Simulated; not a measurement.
# Barriers and T(E) in SiC/MgB2

Aim: where the metal's Fermi level sits in the semiconductor's gap in SiC/MgB2, and what the stack passes. The semiconductor is SiC zinc blende(111), undoped, with its far face capped by hydrogen, and the metal is MgB2 AlB2(0001), in direct contact. After relaxation the nearest pair at the metal is Mg–Si at 3.01 Å, at a slant. The common net has a side of 3.097 Å, which strains the semiconductor by +0.0 % and the metal by +0.9 %, against typed lattice constants near PBE's. The first steps treat the bulk crystals alone.

Program: an electronic-structure code. Level of theory: PBE DFT, plane waves, PAW files, in the first sound run; inputs show where later runs differ. Results are calculated unless marked as measured.

### 1. The starting structure

It takes space group F-43m (No. 216, cubic). The conventional cell has a = 4.380 Å, b = 4.380 Å, c = 4.380 Å, α = 90.00°, β = 90.00°, γ = 90.00°. Nearest to Si lie 4 C at 1.90 Å. Nearest to C lie 4 Si at 1.90 Å. Farther neighbours are not listed.

Structure file:

```cif
data_structure
_symmetry_space_group_name_H-M 'F-43m'
_symmetry_Int_Tables_number 216
_cell_length_a 4.3799
_cell_length_b 4.3799
_cell_length_c 4.3799
_cell_angle_alpha 90.000
_cell_angle_beta 90.000
_cell_angle_gamma 90.000
_cell_volume 84.02
loop_
_atom_site_label
_atom_site_type_symbol
_atom_site_symmetry_multiplicity
_atom_site_Wyckoff_symbol
_atom_site_fract_x
_atom_site_fract_y
_atom_site_fract_z
_atom_site_occupancy
Si1 Si 4 a 0.00000 0.00000 0.00000 1
C1 C 4 c 0.25000 0.25000 0.25000 1
```

### 2. Layer spacing of the electrode, 6 atoms, electrode SiC zinc blende(111)

The electrode is held to the junction's net and relaxed along the normal; its spacing is used for the ideal lead layers.

The input, input.yaml:

```yaml
crystal:
  lattice:
    - [3.097, 0.0, 0.0]
    - [-1.5485, 2.6820806755, 0.0]
    - [0.0, 0.0, 7.5866014998]
  atoms:
    - { symbol: Si, position: [0.0, 0.0, 0.0] }
    - { symbol: C, position: [0.0, 0.0, 0.25] }
    - { symbol: Si, position: [0.3333333333, 0.6666666667, 0.3333333333] }
    - { symbol: C, position: [0.3333333333, 0.6666666667, 0.5833333333] }
    - { symbol: Si, position: [0.6666666667, 0.3333333333, 0.6666666667] }
    - { symbol: C, position: [0.6666666667, 0.3333333333, 0.9166666667] }
kpoints:
  mp_grid: { grid: [12, 12, 4] }
scf:
  occupations: { method: fermi_dirac, width: 0.1 }
  max_iter: 150
hamiltonian:
  xc: pbe
relax:
  f_tol: 0.01
  max_steps: 40
  cell: { fix: [a, b, angles] }
```

On the command line:

```
> dft run input.yaml --threads 4 --pin off --max-ram 12288MiB --backend cpu --events-out ev --progress --plain --runs-dir out
```

Numbers of over 12 decimals in the logs are rounded to 6 here.

Log:

```text
Engine: dft, x86_64-unknown-linux-gnu
Pseudopotentials: kind: paw
Pseudopotential: Si, paw, valence charge 4, recommended cutoff 420 eV (normal), Si.paw
Pseudopotential: C, paw, valence charge 4, recommended cutoff 420 eV (normal), C.paw
Functional definition: PBE
  parameter kappa = 0.804
  parameter beta = 0.066725
  exchange = pbe_x(kappa = kappa, mu = beta*pi^2/3)
  correlation = pbe_c(beta = beta)
Crystal: 6 atoms, lattice volume = 63.017 Å³
Basis set: ecut = 420 eV, 1225 PW (Γ), exchange–correlation on 48×48×108 points (8 copies of the dense FFT grid, shifted against one another)
Bands: 18, of which v1, the nominal top of the filled ones, is band 12 counted from 1 (11 counted from 0)
Symmetry: 18 space group operations
Space group: R3m (ITA 160), of the structure as read, at distance tolerance 4.0e-5 Å
k-points: 69 of 576 (time reversal used)
Non-local potential: Si, projectors of the file, l = 0: 2, l = 1: 2, l = 2: 2
Non-local potential: C, projectors of the file, l = 0: 2, l = 1: 2, l = 2: 1
PAW form: soft (Blöchl's): semilocal exchange-correlation on the pseudo side does not see the compensation charge
PAW one-centre angular grid: Si, 110 points (default); XC on 64 Gauss nodes
PAW one-centre angular grid: C, 110 points (default); XC on 64 Gauss nodes
Initial density: superposition of atomic densities (neutral atoms: chi_scale 0, normalization atom), corrected by the library's trained network
Initial wavefunctions: pseudopotential atomic-orbital guess
Functional: x = pbe(κ = 0.804, μ = 0.219515), c = pbe(β = 0.066725)
SCF iter   1: F=—  HF=-2661.480582 eV  |F-HF|=—  |Δ(HF+E_count)|=         —  Δρ=2.38e-3  dr2=3.80e-3  ethr=1.77e-3  ⟨swp⟩=5.7  Hψ=7146  notcnv=0
preconditioner: auto → none  [insulator: Δε(μ)=1.348 eV  Ē_g=11.854 eV  σ=0.100 eV  W_gap=1.00  n_scr=4 (ndim 8)  ℏωp=22.9 eV  f_vac=0.000  D(μ)=0.00/eV (n_scr^D=0)  ε∞_Penn≈4.7]
SCF iter   2: F=—  HF=-2661.480515 eV  |F-HF|=—  |Δ(HF+E_count)|=   6.75e-5  Δρ=5.54e-4  dr2=5.85e-5  ethr=1.58e-5  ⟨swp⟩=2.3  Hψ=2588  notcnv=0
SCF iter   3: F=—  HF=-2661.480679 eV  |F-HF|=—  |Δ(HF+E_count)|=   1.64e-4  Δρ=2.58e-4  dr2=1.20e-5  ethr=2.44e-7  ⟨swp⟩=2.8  Hψ=1980  notcnv=0
iter 4 did not close the SCF: its close was put off for the readings that it lacked (scf_convergence_deferred on its scf_iter line)
SCF iter   4: F=-2661.480725 eV  HF=-2661.480725 eV  |F-HF|=1.88e-7  |Δ(HF+E_count)|=   4.61e-5  Δρ=1.36e-5  dr2=5.17e-8  ethr=5.01e-8  ⟨swp⟩=2.0  Hψ=1946  notcnv=0
iter 5 did not close the SCF: its close was put off for the readings that it lacked (scf_convergence_deferred on its scf_iter line)
SCF iter   5: F=-2661.480725 eV  HF=-2661.480725 eV  |F-HF|=7.41e-10  |Δ(HF+E_count)|=   2.12e-7  Δρ=1.49e-6  dr2=9.24e-10  ethr=2.16e-10  ⟨swp⟩=2.0  Hψ=1968  notcnv=0
SCF iter   6: F=-2661.480725 eV  HF=-2661.480725 eV  |F-HF|=2.86e-11  |Δ(HF+E_count)|=  8.76e-10  Δρ=2.40e-7  dr2=2.15e-11  ethr=3.85e-12  ⟨swp⟩=1.4  Hψ=3466  notcnv=0
SCF 1 converged in 6 iterations: F = -2661.480725 eV  dr2 = 2.15e-11
  greatest PAW one-centre occupation: 0.643 electrons in one spin orbital (limit 2), on the C atom at site 5 (counted from 0), in its partial waves of l = 0
relax step   1: F+E_penalty+E_count = -2661.48072521 eV  Δ(F+E_penalty+E_count) = +0.000e0 eV  max|allowed force component| = 6.019e-4 eV/Å  Δτ_max = 0.0000 Å  P = -0.028 GPa  Ω = 63.017 Å³  fix = [a, b, alpha, beta, gamma]  reactions: a -0.015, b -0.015 GPa  (6 SCF iters, dr2 threshold 1.00e-7 eV, accepted)
Crystal: 6 atoms, lattice volume = 63.013 Å³
Initial density: handed on by an earlier stage of this run
Initial wavefunctions: those handed on with the density
iter 1 solved again at ethr=1.37e-9 eV; its pass at ethr=3.10e-3 eV (dr2=3.29e-7 eV) is discarded
SCF iter   1: F=—  HF=-2661.480711 eV  |F-HF|=—  |Δ(HF+E_count)|=         —  Δρ=2.20e-5  dr2=3.34e-7  ethr=1.37e-9  ⟨swp⟩=2.6  Hψ=6856  notcnv=0
preconditioner: auto → none  [insulator: Δε(μ)=1.373 eV  Ē_g=11.864 eV  σ=0.100 eV  W_gap=1.00  n_scr=4 (ndim 8)  ℏωp=22.9 eV  f_vac=0.000  D(μ)=0.00/eV (n_scr^D=0)  ε∞_Penn≈4.7]
SCF iter   2: F=—  HF=-2661.480735 eV  |F-HF|=—  |Δ(HF+E_count)|=   2.39e-5  Δρ=5.92e-6  dr2=1.73e-8  ethr=1.37e-9  ⟨swp⟩=2.0  Hψ=2070  notcnv=0
iter 3 did not close the SCF: its close was put off for the readings that it lacked (scf_convergence_deferred on its scf_iter line)
SCF iter   3: F=-2661.480735 eV  HF=-2661.480735 eV  |F-HF|=8.55e-11  |Δ(HF+E_count)|=   4.46e-9  Δρ=1.91e-6  dr2=1.29e-9  ethr=7.19e-11  ⟨swp⟩=2.1  Hψ=2056  notcnv=0
iter 4 did not close the SCF: its close was put off for the readings that it lacked (scf_convergence_deferred on its scf_iter line)
SCF iter   4: F=-2661.480735 eV  HF=-2661.480735 eV  |F-HF|=1.64e-11  |Δ(HF+E_count)|=  4.00e-11  Δρ=3.09e-7  dr2=2.37e-11  ethr=5.39e-12  ⟨swp⟩=2.0  Hψ=2072  notcnv=0
iter 5 did not close the SCF: its close was put off for the readings that it lacked (scf_convergence_deferred on its scf_iter line)
SCF iter   5: F=-2661.480735 eV  HF=-2661.480735 eV  |F-HF|=9.09e-13  |Δ(HF+E_count)|=  1.96e-11  Δρ=2.92e-8  dr2=3.28e-13  ethr=1.00e-12  ⟨swp⟩=1.0  Hψ=1242  notcnv=0
iter 6 did not close the SCF: its close was put off for the readings that it lacked (scf_convergence_deferred on its scf_iter line)
SCF iter   6: F=-2661.480735 eV  HF=-2661.480735 eV  |F-HF|=1.36e-12  |Δ(HF+E_count)|=  1.36e-12  Δρ=5.76e-9  dr2=1.10e-14  ethr=1.00e-12  ⟨swp⟩=1.0  Hψ=1242  notcnv=0
SCF iter   7: F=-2661.480735 eV  HF=-2661.480735 eV  |F-HF|=9.09e-13  |Δ(HF+E_count)|=  4.55e-13  Δρ=1.24e-9  dr2=7.61e-16  ethr=1.00e-12  ⟨swp⟩=1.0  Hψ=2760  notcnv=0
SCF 2 converged in 7 iterations: F = -2661.480735 eV  dr2 = 7.61e-16
relax step   2: F+E_penalty+E_count = -2661.48073472 eV  Δ(F+E_penalty+E_count) = -9.504e-6 eV  max|allowed force component| = 1.022e-3 eV/Å  Δτ_max = 0.0000 Å  P = -0.011 GPa  Ω = 63.013 Å³  energy of the carried Pulay correction = +8.637e-6 eV  fix = [a, b, alpha, beta, gamma]  reactions: a -0.010, b -0.010 GPa  (7 SCF iters, dr2 threshold 7.10e-9 eV, accepted)
Initial wavefunctions: pseudopotential atomic-orbital guess (no wavefunctions were taken with the density)
iter 1 solved again at ethr=7.88e-8 eV; its pass at ethr=3.10e-3 eV (dr2=1.89e-5 eV) is discarded
SCF iter   1: F=—  HF=-2661.480711 eV  |F-HF|=—  |Δ(HF+E_count)|=         —  Δρ=4.10e-6  dr2=4.73e-9  ethr=7.88e-8  ⟨swp⟩=3.0  Hψ=10492  notcnv=0
eigensolver tolerance schedule: the retry pair's looser diagonalisation over-reported the residual by 3999.72 of it (diagonalisation noise at 0.11 of the residual, at the tolerance the schedule requests for it); recorded, not acted on — ethr = c·dr2/N_el stays at c = 1.0e-1
SCF iter   2: F=—  HF=-2661.480735 eV  |F-HF|=—  |Δ(HF+E_count)|=   2.39e-5  Δρ=2.24e-6  dr2=1.79e-9  ethr=1.97e-11  ⟨swp⟩=3.0  Hψ=2814  notcnv=0
SCF iter   3: F=—  HF=-2661.480735 eV  |F-HF|=—  |Δ(HF+E_count)|=  2.12e-10  Δρ=1.44e-6  dr2=6.54e-10  ethr=7.44e-12  ⟨swp⟩=1.0  Hψ=1242  notcnv=0
SCF iter   4: F=—  HF=-2661.480735 eV  |F-HF|=—  |Δ(HF+E_count)|=  4.32e-11  Δρ=9.20e-7  dr2=2.44e-10  ethr=2.72e-12  ⟨swp⟩=1.0  Hψ=1242  notcnv=0
SCF iter   5: F=—  HF=-2661.480735 eV  |F-HF|=—  |Δ(HF+E_count)|=  3.18e-12  Δρ=7.00e-7  dr2=1.37e-10  ethr=1.02e-12  ⟨swp⟩=1.0  Hψ=1242  notcnv=0
SCF iter   6: F=—  HF=-2661.480735 eV  |F-HF|=—  |Δ(HF+E_count)|=  1.36e-12  Δρ=5.38e-7  dr2=8.15e-11  ethr=1.00e-12  ⟨swp⟩=1.0  Hψ=1242  notcnv=0
iter 7 did not close the SCF: its close was put off for the readings that it lacked (scf_convergence_deferred on its scf_iter line)
SCF iter   7: F=-2661.480735 eV  HF=-2661.480735 eV  |F-HF|=3.18e-12  |Δ(HF+E_count)|=  1.82e-12  Δρ=2.87e-7  dr2=2.32e-11  ethr=1.00e-12  ⟨swp⟩=1.0  Hψ=1242  notcnv=0
iter 8 did not close the SCF: its close was put off for the readings that it lacked (scf_convergence_deferred on its scf_iter line)
SCF iter   8: F=-2661.480735 eV  HF=-2661.480735 eV  |F-HF|=1.36e-12  |Δ(HF+E_count)|=  9.09e-13  Δρ=1.05e-7  dr2=3.07e-12  ethr=1.00e-12  ⟨swp⟩=1.0  Hψ=1242  notcnv=0
iter 9 did not close the SCF: its close was put off for the readings that it lacked (scf_convergence_deferred on its scf_iter line)
SCF iter   9: F=-2661.480735 eV  HF=-2661.480735 eV  |F-HF|=9.09e-13  |Δ(HF+E_count)|=  9.09e-13  Δρ=3.65e-8  dr2=3.66e-13  ethr=1.00e-12  ⟨swp⟩=1.0  Hψ=1242  notcnv=0
iter 10 did not close the SCF: its close was put off for the readings that it lacked (scf_convergence_deferred on its scf_iter line)
SCF iter  10: F=-2661.480735 eV  HF=-2661.480735 eV  |F-HF|=1.82e-12  |Δ(HF+E_count)|=  1.82e-12  Δρ=3.81e-10  dr2=8.70e-17  ethr=1.00e-12  ⟨swp⟩=1.0  Hψ=1242  notcnv=0
SCF iter  11: F=-2661.480735 eV  HF=-2661.480735 eV  |F-HF|=2.27e-12  |Δ(HF+E_count)|=  2.73e-12  Δρ=4.02e-10  dr2=8.27e-17  ethr=1.00e-12  ⟨swp⟩=1.0  Hψ=2766  notcnv=0
SCF 3 converged in 11 iterations: F = -2661.480735 eV  dr2 = 8.27e-17
relax step   3: F+E_penalty+E_count = -2661.48073472 eV  Δ(F+E_penalty+E_count) = -4.547e-13 eV  max|allowed force component| = 1.022e-3 eV/Å  Δτ_max = 0.0000 Å  P = -0.012 GPa  Ω = 63.013 Å³  fix = [a, b, alpha, beta, gamma]  reactions: a -0.011, b -0.011 GPa  stress off target by 1.37e-2 GPa on what of the cell is left free  SCF on the basis re-selected at this cell (its energy is not comparable with the rows above)  (11 SCF iters)
basis re-selected at this cell: Δ(F+E_penalty+E_count) = -4.547e-13 eV, ΔP = -0.000 GPa vs the last step (what re-selecting the basis moved, of the pressure what is left beyond the Pulay correction that the steps carried, after the strain that the cell walked since its last selection, with what the two solves' SCF thresholds leave and, on support functions, any second-order correction that the steps lacked; it is no  [...]
SCF converged after 11 iterations
Free energy (F): -2661.480735 eV
Harris-Foulkes:  -2661.480735 eV  (|F-HF|=2.27e-12)
Internal energy: -2661.480680 eV  (E = F + TS)
E sigma→0 (E₀):  -2661.480708 eV
Entropy (-TS):   -0.000054 eV (-0.009 meV/atom)
Fermi energy:    10.071551 eV
--- Per-component energies (eV) ---
  E_band       = 82.509951
  E_kinetic    = 404.742827
  E_local      = -315.956988  (includes V_loc(G=0)·N_el)
  E_nonlocal   = 154.990211
  E_hartree    = 96.611039
  E_xc         = -315.708293
  E_vxc        = -327.066085  (∫ρ·V_xc dr)
  E_paw        = -1836.062422  (= ΣΔE_a)
  E_vpaw       = -27.422126  (= ΣTr[D̂ρ^β])
  E_aug_tail   = 0.000034  (compensation charges beyond the density's cutoff)
  E_ewald      = -850.097088
  E_smearing   = -0.000054  (= −TS)
  E_closure    = -0.000000  (closes the sum)
  Σ components = -2661.480735   (vs F -2661.480735, Δ=0.00e0)
--- Forces (eV/Å), atoms counted from 1 ---
  atom   1  Si    -0.00000000    -0.00000000     0.00102225
  atom   2  C      0.00000000     0.00000000    -0.00102213
  atom   3  Si     0.00000000    -0.00000000     0.00102225
  atom   4  C      0.00000000     0.00000000    -0.00102213
  atom   5  Si    -0.00000000    -0.00000000     0.00102225
  atom   6  C      0.00000000     0.00000000    -0.00102213
  max |Σ_I F_I| component: 3.53e-7 eV/Å
--- Stress (GPa, compression-positive) ---
       -0.010601      -0.000000       0.000000
       -0.000000      -0.010601       0.000000
        0.000000       0.000000      -0.013740
  P = ⅓ Tr σ = -0.0116 GPa (-0.116 kbar)
--- Relaxed structure (2 steps of the walk, 2 accepted, 1 SCFs on fresh bases) ---
  F+E_penalty+E_count = -2661.48073472 eV   max|allowed force component| = 1.022e-3 eV/Å   (the final SCF, on the basis selected at the relaxed cell)
  cell:  # Å, volume = 63.0125 Å³
    - [3.097000, 0, 0]
    - [-1.548500, 2.682081, 0]
    - [0, 0, 7.586017]
  atoms:
    - { symbol: Si, position: [0, 0, -3.8737420140314935e-6] }
    - { symbol: C, position: [0, 0, 0.250004] }
    - { symbol: Si, position: [0.333333, 0.666667, 0.333329] }
    - { symbol: C, position: [0.333333, 0.666667, 0.583337] }
    - { symbol: Si, position: [0.666667, 0.333333, 0.666663] }
    - { symbol: C, position: [0.666667, 0.333333, 0.916671] }
```

Run time: 6.1 s. Hardware: 4 threads of Intel Xeon Platinum 8488C (Sapphire Rapids), shared host; peak memory 0.48 GiB.

Little changed from the start: no atom moved by 0.005 Å and no cell edge by 0.1 %.

This step gave:

* free energy: -2661.4807 eV
* Fermi energy: 10.07 eV
* pressure: -0.01165 GPa

### 3. The strained electrode, 3 atoms, electrode MgB2 AlB2(0001)

System of this step: MgB2. It takes space group P6/mmm (No. 191, hexagonal). Conventional cell: a = 3.097 Å, b = 3.097 Å, c = 3.508 Å, α = 90.00°, β = 90.00°, γ = 120.00°. Nearest to Mg lie 12 B at 2.50 Å. Nearest to B lie 3 B at 1.79 Å and 6 Mg at 2.50 Å. Farther neighbours are not listed.

The electrode is held to the junction's net and relaxed along the normal; its spacing is used for the ideal lead layers.

input.yaml, the sections that differ from step 2:

```yaml
crystal:
  lattice:
    - [3.097, 0.0, 0.0]
    - [-1.5485, 2.6820806755, 0.0]
    - [0.0, 0.0, 3.5082680782]
  atoms:
    - { symbol: Mg, position: [0.0, 0.0, 0.0] }
    - { symbol: B, position: [0.3333333333, 0.6666666667, 0.5] }
    - { symbol: B, position: [0.6666666667, 0.3333333333, 0.5] }
kpoints:
  mp_grid: { grid: [12, 12, 9] }
# scf, hamiltonian, relax: as in step 2
```

Log:

```text
[...]
Crystal: 3 atoms, lattice volume = 29.141 Å³
Basis set: ecut = 420 eV, 563 PW (Γ), exchange–correlation on 48×48×48 points (8 copies of the dense FFT grid, shifted against one another)
Bands: 12, of which v1, the nominal top of the filled ones, is band 8 counted from 1 (7 counted from 0)
Symmetry: 24 space group operations
[...]
k-points: 95 of 1296
[...]
SCF iter   1: F=—  HF=-2236.030635 eV  |F-HF|=—  |Δ(HF+E_count)|=         —  Δρ=1.15e-3  dr2=2.32e-4  ethr=1.77e-3  ⟨swp⟩=5.0  Hψ=6020  notcnv=0
[...]
SCF iter   6: F=-2236.031486 eV  HF=-2236.031486 eV  |F-HF|=1.87e-8  |Δ(HF+E_count)|=   1.10e-7  Δρ=9.42e-6  dr2=1.14e-8  ethr=6.25e-10  ⟨swp⟩=4.0  Hψ=3737  notcnv=0
SCF 1 converged in 6 iterations: F = -2236.031486 eV  dr2 = 1.14e-8
[...]
relax step   1: F+E_penalty+E_count = -2236.03148586 eV  Δ(F+E_penalty+E_count) = +0.000e0 eV  max|allowed force component| = 1.881e-16 eV/Å  Δτ_max = 0.0000 Å  P = -1.873 GPa  Ω = 29.141 Å³  fix = [a, b, alpha, beta, gamma]  reactions: a -3.032, b -3.032 GPa  (6 SCF iters, dr2 threshold 1.00e-7 eV, accepted)
Crystal: 3 atoms, lattice volume = 29.187 Å³
[...]
SCF iter   2: F=-2236.031508 eV  HF=-2236.031508 eV  |F-HF|=9.10e-8  |Δ(HF+E_count)|=   2.05e-5  Δρ=3.60e-5  dr2=1.76e-7  ethr=1.87e-9  ⟨swp⟩=3.6  Hψ=4405  notcnv=0
SCF 2 converged in 2 iterations: F = -2236.031508 eV  dr2 = 1.76e-7
relax step   2: F+E_penalty+E_count = -2236.03150784 eV  Δ(F+E_penalty+E_count) = -2.198e-5 eV  max|allowed force component| = 2.660e-16 eV/Å  Δτ_max = 0.0000 Å  P = -2.040 GPa  Ω = 29.187 Å³  energy of the carried Pulay correction = -4.604e-5 eV  fix = [a, b, alpha, beta, gamma]  reactions: a -3.076, b -3.076 GPa  (2 SCF iters, dr2 threshold 3.00e-7 eV, accepted)
[...]
SCF iter   5: F=-2236.031558 eV  HF=-2236.031558 eV  |F-HF|=2.27e-12  |Δ(HF+E_count)|=  9.14e-11  Δρ=1.10e-7  dr2=1.33e-12  ethr=1.00e-12  ⟨swp⟩=5.5  Hψ=4489  notcnv=0
SCF 3 converged in 5 iterations: F = -2236.031558 eV  dr2 = 1.33e-12
relax step   3: F+E_penalty+E_count = -2236.03155826 eV  Δ(F+E_penalty+E_count) = -5.042e-5 eV  max|allowed force component| = 2.660e-16 eV/Å  Δτ_max = 0.0000 Å  P = -2.039 GPa  Ω = 29.187 Å³  fix = [a, b, alpha, beta, gamma]  reactions: a -3.076, b -3.076 GPa  stress off target by 3.61e-2 GPa on what of the cell is left free  SCF on the basis re-selected at this cell (its energy is not comparable with the rows above)  (5 SCF iters)
[...]
SCF converged after 5 iterations
Free energy (F): -2236.031558 eV
[...]
Internal energy: -2236.010848 eV  (E = F + TS)
E sigma→0 (E₀):  -2236.021203 eV
Entropy (-TS):   -0.020710 eV (-6.903 meV/atom)
Fermi energy:    9.130030 eV
[...]
--- Stress (GPa, compression-positive) ---
       -3.076475      -0.000000       0.000000
       -0.000000      -3.076475       0.000000
        0.000000       0.000000       0.036094
  P = ⅓ Tr σ = -2.0390 GPa (-20.390 kbar)
--- Relaxed structure (2 steps of the walk, 2 accepted, 1 SCFs on fresh bases) ---
[...]
cell:  # Å, volume = 29.1868 Å³
    - [3.097000, 0, 0]
    - [-1.548500, 2.682081, 0]
    - [0, 0, 3.513765]
  atoms:
    - { symbol: Mg, position: [0, 0, 0] }
    - { symbol: B, position: [0.333333, 0.666667, 0.5] }
    - { symbol: B, position: [0.666667, 0.333333, 0.5] }
```

It took 1.4 s on 4 threads; peak memory 0.38 GiB; 4.1 s of CPU time.

Relaxation path:

| step | energy less that of the first step (eV) | largest force component (eV/Å) | pressure (GPa) | volume (Å³) |
| --- | --- | --- | --- | --- |
| 1 | 0.0000 | 0.0000 | -1.87 | 29.14 |
| 2 | 0.0000 | 0.0000 | -2.04 | 29.19 |
| 3* | -0.0001 | 0.0000 | -2.04 | 29.19 |

Relaxation steps marked * repeat the geometry before them on a plane-wave basis chosen anew for their cell, so energy and pressure can jump there.

The run keeps the 24 symmetry operations that it works with, so distortions that break them were not tested.

| conventional cell, symmetrised | before | after | change |
| --- | --- | --- | --- |
| a (Å) | 3.097 | 3.097 | -0.0 % |
| b (Å) | 3.097 | 3.097 | -0.0 % |
| c (Å) | 3.508 | 3.514 | +0.2 % |
| volume (Å³/atom) | 9.71 | 9.73 | +0.2 % |

Final coordinates:

```
Mg B
1.0
     3.09700    0.00000    0.00000
    -1.54850    2.68208    0.00000
     0.00000    0.00000    3.51377
Mg B
1 2
Direct
  0.00000 0.00000 0.00000
  0.33333 0.66667 0.50000
  0.66667 0.33333 0.50000
```

This step gave:

| Item | Value |
| --- | --- |
| free energy | -2236.0316 eV |
| Fermi energy | 9.130 eV |
| pressure | -2.039 GPa |

The cell grew by 0.2 % in volume.

[end of part 1 of 5]

[Logs are printed without paths, hosts, clocks, repeated set-up lines and the standing remarks that a program may print on its own settings, such as how far it seeks lower states.]

[Hosts, paths, dates, database ids (printed as entryN), source tags and the programs' standing remarks are cut or masked in the printed files.]
